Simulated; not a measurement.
# NbB2/SiC/Mg: conductance against the thickness of the layer, part 6 of 6

How fast does the current through NbB2/SiC/Mg fall with each added layer? The lower electrode is NbB2 AlB2(0001), the upper one Mg hcp(0001); the barrier is SiC wurtzite(0001) (whole bilayers). In the first transport cell, after relaxation, the nearest pair of electrode and barrier is Nb–C at 2.17 Å, along the normal, at the lower face and Mg–Si at 2.92 Å, at a slant, at the upper one. All share a net of side 3.09 Å, which strains the lower electrode by -0.6 %, the upper one by -3.1 % and the barrier by +0.0 %, against typed lattice constants near PBE's. The first steps treat the bulk electrodes alone.

PBE DFT, plane waves, PAW files (the session's first sound run).

So far, transmission at the Fermi level (a spin, zone mean): step 5 (transmission over a wide range of energy) 0.00880; step 6 (conductance, atomic planes in the barrier 4, gap between the electrodes 7.63 Å) 0.141; step 7 (conductance, 41 atoms) 0.0136; step 11 (the same cell, other settings, 41 atoms) 0.0401. Also channels of the lower lead: step 5 1.41; step 7 1.34; step 11 1.41.

**12. A check of the settings, 37 atoms**

This step: PBE DFT, plane waves, PAW files; ballistic transmission by layer matching between semi-infinite leads; changed: output.transmission.e_range = [-3, 3], output.transmission.de = 0.05, output.transmission.temperature = 900.0.

System of this step: NbB2/SiC/Mg. The cell holds 37 atoms: 8 Nb, 14 B, 2 C, 2 Si and 11 Mg. Its edges and angles: a = 3.090 Å, b = 3.090 Å, c = 71.187 Å, α = 90.0°, β = 90.0°, γ = 120.0°. Regions: left electrode, 22 atoms (8 Nb and 14 B); barrier, 4 atoms (2 C and 2 Si); right electrode, 11 atoms (11 Mg). Vacuum lies along c.

This run repeats an earlier one, its twin (the conductance run, 4 atomic planes between the electrodes), with three settings changed (output.transmission.e_range, output.transmission.de, output.transmission.temperature; files written aside). It is meant to test what the energy window and step decide and how the leads' temperature enters. Where the input is shown as a difference, that is against the step before, not the twin.

Contents of input.yaml:

```yaml
crystal:
  lattice:
    - [3.09, 0.0, 0.0]
    - [-1.545, 2.6760184977, 0.0]
    - [0.0, 0.0, 71.1872798447]
  atoms:
    - { symbol: Nb, position: [0.0, 0.0, 0.0983321742] }
    - { symbol: B, position: [0.33333333, 0.66666667, 0.1218481957] }
    - { symbol: B, position: [0.66666667, 0.33333333, 0.1218481957] }
    - { symbol: Nb, position: [0.0, 0.0, 0.1453642172] }
    - { symbol: B, position: [0.33333333, 0.66666667, 0.1688802387] }
    - { symbol: B, position: [0.66666667, 0.33333333, 0.1688802387] }
    - { symbol: Nb, position: [0.0, 0.0, 0.1923962603] }
    - { symbol: B, position: [0.33333333, 0.66666667, 0.2159122818] }
    - { symbol: B, position: [0.66666667, 0.33333333, 0.2159122818] }
    - { symbol: Nb, position: [0.0, 0.0, 0.2394283033] }
    - { symbol: B, position: [0.33333333, 0.66666667, 0.2629443248] }
    - { symbol: B, position: [0.66666667, 0.33333333, 0.2629443248] }
    - { symbol: Nb, position: [0.0, 0.0, 0.2864603463] }
    - { symbol: B, position: [0.33333333, 0.66666667, 0.3099763679] }
    - { symbol: B, position: [0.66666667, 0.33333333, 0.3099763679] }
    - { symbol: Nb, position: [0.0, 0.0, 0.3334923894] }
    - { symbol: B, position: [0.33333333, 0.66666667, 0.3570084109] }
    - { symbol: B, position: [0.66666667, 0.33333333, 0.3570084109] }
    - { symbol: Nb, position: [0.0, 0.0, 0.3805244324] }
    - { symbol: B, position: [0.33333333, 0.66666667, 0.4040404539] }
    - { symbol: B, position: [0.66666667, 0.33333333, 0.4040404539] }
    - { symbol: Nb, position: [0.0, 0.0, 0.4265876472] }
    - { symbol: C, position: [0.0, 0.0, 0.4570728936] }
    - { symbol: Si, position: [0.33333333, 0.66666667, 0.4651904117] }
    - { symbol: C, position: [0.33333333, 0.66666667, 0.4925132437] }
    - { symbol: Si, position: [0.0, 0.0, 0.5013980596] }
    - { symbol: Mg, position: [0.33333333, 0.66666667, 0.5338322513] }
    - { symbol: Mg, position: [0.0, 0.0, 0.5707646302] }
    - { symbol: Mg, position: [0.33333333, 0.66666667, 0.6075316519] }
    - { symbol: Mg, position: [0.0, 0.0, 0.6442986736] }
    - { symbol: Mg, position: [0.33333333, 0.66666667, 0.6810656954] }
    - { symbol: Mg, position: [0.0, 0.0, 0.7178327171] }
    - { symbol: Mg, position: [0.33333333, 0.66666667, 0.7545997389] }
    - { symbol: Mg, position: [0.0, 0.0, 0.7913667606] }
    - { symbol: Mg, position: [0.33333333, 0.66666667, 0.8281337824] }
    - { symbol: Mg, position: [0.0, 0.0, 0.8649008041] }
    - { symbol: Mg, position: [0.33333333, 0.66666667, 0.9016678258] }
kpoints:
  mp_grid: { grid: [12, 12, 1] }
scf:
  occupations: { method: fermi_dirac, width: 0.1 }
  max_iter: 150
hamiltonian:
  xc: pbe
output:
  transmission:
    kmesh: [30, 30]
    e_range: [-3, 3]
    de: 0.05
    leads: [[9, 12], [31, 33]]
    temperature: 900.0
```

On the command line:

```console
> dft run input.yaml --threads 4 --pin off --max-ram 10240MiB --backend cpu --events-out ev --progress --plain --runs-dir out
```

Numbers of over 12 decimals in the logs are rounded to 6 here.

The log of the run:

```text
[...]
Crystal: 37 atoms, lattice volume = 588.640 Å³
Basis set: ecut = 420 eV, 11445 PW (Γ)
Bands: 173, of which v1, the nominal top of the filled ones, is band 136 counted from 1 (135 counted from 0)
Symmetry: 6 space group operations
[...]
k-points: 19 of 144 (time reversal used)
[...]
SCF iter   1: F=—  HF=-61550.704337 eV  |F-HF|=—  |Δ(HF+E_count)|=         —  Δρ=1.16e-2  dr2=3.44e2  ethr=1.77e-3  ⟨swp⟩=15.9  Hψ=22398  notcnv=0  defer=42
[...]
SCF iter   9: F=-61549.986577 eV  HF=-61549.986577 eV  |F-HF|=1.47e-8  |Δ(HF+E_count)|=   1.35e-8  Δρ=7.08e-7  dr2=2.05e-8  ethr=3.68e-11  ⟨swp⟩=18.0  Hψ=13438  notcnv=0
SCF 1 converged in 9 iterations: F = -61549.986577 eV  dr2 = 2.05e-8
[...]
transmission: 572 of 5642 steps passed
transmission: 1130 of 5642 steps passed
[...]
transmission: 5642 of 5642 steps passed
SCF converged after 9 iterations
Free energy (F): -61549.986577 eV
[...]
Internal energy: -61549.501942 eV  (E = F + TS)
E sigma→0 (E₀):  -61549.744259 eV
Entropy (-TS):   -0.484635 eV (-13.098 meV/atom)
Fermi energy:    9.160676 eV
[...]
--- Band table (eV; the first three rows and the last of 19) ---
  k-point 0: bands = [... 132 lower, 8.2131, 8.2131, 8.2386, 8.2386, 8.3110, 8.5518, 8.7038, 8.7038, ... 33 higher]
  k-point 1: bands = [... 132 lower, 8.0829, 8.1608, 8.4201, 8.4430, 8.5006, 8.6669, 8.7646, 8.8518, ... 33 higher]
  k-point 2: bands = [... 132 lower, 8.1894, 8.5835, 8.6102, 8.7374, 8.8127, 8.9428, 9.0402, 9.0819, ... 33 higher]
  k-point 18: bands = [... 132 lower, 9.1265, 9.1401, 9.2327, 9.3460, 9.3954, 9.4028, 9.4118, 9.4499, ... 33 higher]
--- Transmission ---
  basis      : 73 plane waves across, 62 finite elements along
  points     : 91, standing for a mesh of 30 x 30
[...]
filled         : 5.0 meV under the level at which it is neutral
    channels       : 1.338889e0 a spin
[...]
slowest decay  : 0.0392 /Å at (0.3333, 0.3333)
[...]
filled         : 29.5 meV under the level at which it is neutral
    channels       : 8.411111e-1 a spin
[...]
slowest decay  : 0.0109 /Å at (0.3000, 0.0333)
  junction   : crystal 0 to crystal 1, 20.13 to 47.87 Å
    transmission   : 1.418038e-1 a spin
[...]
resistance     : 6.9817e-3 Ω µm² beyond half of each lead's own
```

Run time: 8.4 min. Hardware: 4 threads of Arm Neoverse V2, shared host; peak memory 3 GiB.

This step gave:

| Item | Value |
| --- | --- |
| free energy | -61549.9866 eV |
| Fermi energy | 9.161 eV |
| transmission at the Fermi level (a spin, zone mean) | 0.1418 |
| channels of the lower lead | 1.339 |
| channels of the upper lead | 0.8411 |
| potential step in the lower lead | 4.6 meV |
| ballistic conductance of the lower lead | 1.27e15 S/m² |
| potential step in the upper lead | 13.4 meV |
| ballistic conductance of the upper lead | 8.16e14 S/m² |
| junction conductance | 1.25e14 S/m² |
| error estimates by source, in the log's order | 0, 0.2, 13.2, 9.7, 1.7 % |
| resistance-area product beyond the leads | 0.006982 Ω um² |

One spin. Transmission, zone mean against energy, zero at the Fermi level:

| energy (eV) | transmission, zone mean |
| --- | --- |
| -3.000 | 0.0632 |
| -2.800 | 0.0698 |
| -2.600 | 0.0795 |
| -2.500 | 0.101 |
| -2.400 | 0.0840 |
| -2.250 | 0.105 |
| -2.200 | 0.0928 |
| -2.000 | 0.0395 |
| -1.800 | 0.0316 |
| -1.600 | 0.0403 |
| -1.400 | 0.0648 |
| -1.200 | 0.0869 |
| -1.000 | 0.0999 |
| -0.800 | 0.112 |
| -0.600 | 0.123 |
| -0.400 | 0.162 |
| -0.200 | 0.135 |
| 0.000 | 0.142 |
| 0.200 | 0.109 |
| 0.400 | 0.0849 |
| 0.600 | 0.0739 |
| 0.800 | 0.0819 |
| 1.000 | 0.0923 |
| 1.200 | 0.0855 |
| 1.400 | 0.0936 |
| 1.500 | 0.105 |
| 1.600 | 0.0839 |
| 1.800 | 0.0773 |
| 2.000 | 0.0446 |
| 2.200 | 0.0721 |
| 2.400 | 0.137 |
| 2.600 | 0.161 |
| 2.800 | 0.203 |
| 2.900 | 0.248 |
| 3.000 | 0.208 |

One spin. The open channels, zone mean by energy, zero at the Fermi level:

| energy (eV) | lower lead | upper lead |
| --- | --- | --- |
| -3.000 | 0.743 | 0.734 |
| -2.800 | 0.683 | 0.761 |
| -2.600 | 0.537 | 0.814 |
| -2.400 | 0.477 | 0.841 |
| -2.200 | 0.33 | 0.881 |
| -2.000 | 0.19 | 0.918 |
| -1.800 | 0.194 | 0.913 |
| -1.600 | 0.303 | 0.921 |
| -1.400 | 0.45 | 0.961 |
| -1.200 | 0.643 | 0.988 |
| -1.000 | 0.732 | 0.981 |
| -0.800 | 0.846 | 0.908 |
| -0.600 | 0.966 | 0.854 |
| -0.400 | 1.01 | 0.83 |
| -0.200 | 1.21 | 0.848 |
| 0.000 | 1.34 | 0.841 |
| 0.200 | 1.47 | 0.901 |
| 0.400 | 1.71 | 1.02 |
| 0.600 | 1.83 | 1.04 |
| 0.800 | 1.93 | 1.22 |
| 1.000 | 1.91 | 1.28 |
| 1.200 | 1.90 | 1.30 |
| 1.400 | 1.83 | 1.26 |
| 1.600 | 1.74 | 1.24 |
| 1.800 | 1.75 | 1.22 |
| 2.000 | 1.63 | 1.30 |
| 2.200 | 1.68 | 1.37 |
| 2.400 | 2.04 | 1.41 |
| 2.600 | 2.06 | 1.41 |
| 2.800 | 2.02 | 1.41 |
| 3.000 | 1.81 | 1.44 |

Transmission over k1 and k2. At 0.0000 eV from the Fermi level.

Ten even steps from '0' (0.000) to '9' (0.890), each cell a mean:
```
000003322205100000100000000010
000004943328620000010000000010
000000987008880000000000000000
426630000000000006554000000000
115790001111110004971110000000
122480100000000001173321000000
212300110000000000100232020000
127560110011102010011074740010
003890110002144030001107930011
000250110001600032100010520000
000000000001100001010000000000
000001201001141000611000002100
000004950100004033310001109720
001003967011001031211001108682
400003013101100010010001100321
100000012325010000000000105332
100000001217810001111100009631
200000000027780000111100006771
100000000011110006660066600111
000000000000000004873345940000
001000000001100000271221530000
000004011040000000004011050000
```
Columns: k1 (b1) from -0.5 to 0.467; rows upwards: k2 (b2) from -0.5 to 0.467.

The conductance is 1.3e14 S/m² against 1.3e14 S/m² in the twin: a change of -4 %, at 2.6 times the CPU time.

**13. Summary of results**

| Item | Value |
| --- | --- |
| 1/G at 7.63 Å gap | 0.00766 Ω um² |
| 1/G at 17.8 Å gap | 1.88 Ω um² |
| decay constant β | 0.54 Å⁻¹ |

What this shows: A fit of ln G against d gives β = 0.54 Å⁻¹, and step by step the slopes are 0.47 and 0.61 Å⁻¹. They differ by more than a fifth, so the fit is an average; how much of this is a real bend and how much error of the runs wasn't traced. At the Fermi level the layers of the barrier in the wide-window run (8 planes) hold from 0.012 to 0.19 states an eV and atom. The program's largest error estimate on these conductances is 36 %, from the mesh across the current, in the run that gave 5.3e11 S/m². No spin-orbit coupling, phonons, disorder or image charges enter; the interfaces are ordered, one cell wide and lattice-matched by strain. Semilocal gaps are too small, which can bring a band edge of the barrier nearer to the Fermi level than it is.

[Logs are printed without paths, hosts, clocks, repeated set-up lines and the standing remarks that a program may print on its own settings, such as how far it seeks lower states.]

[Hosts, paths, dates, database ids (printed as entryN), source tags and the programs' standing remarks are cut or masked in the printed files.]
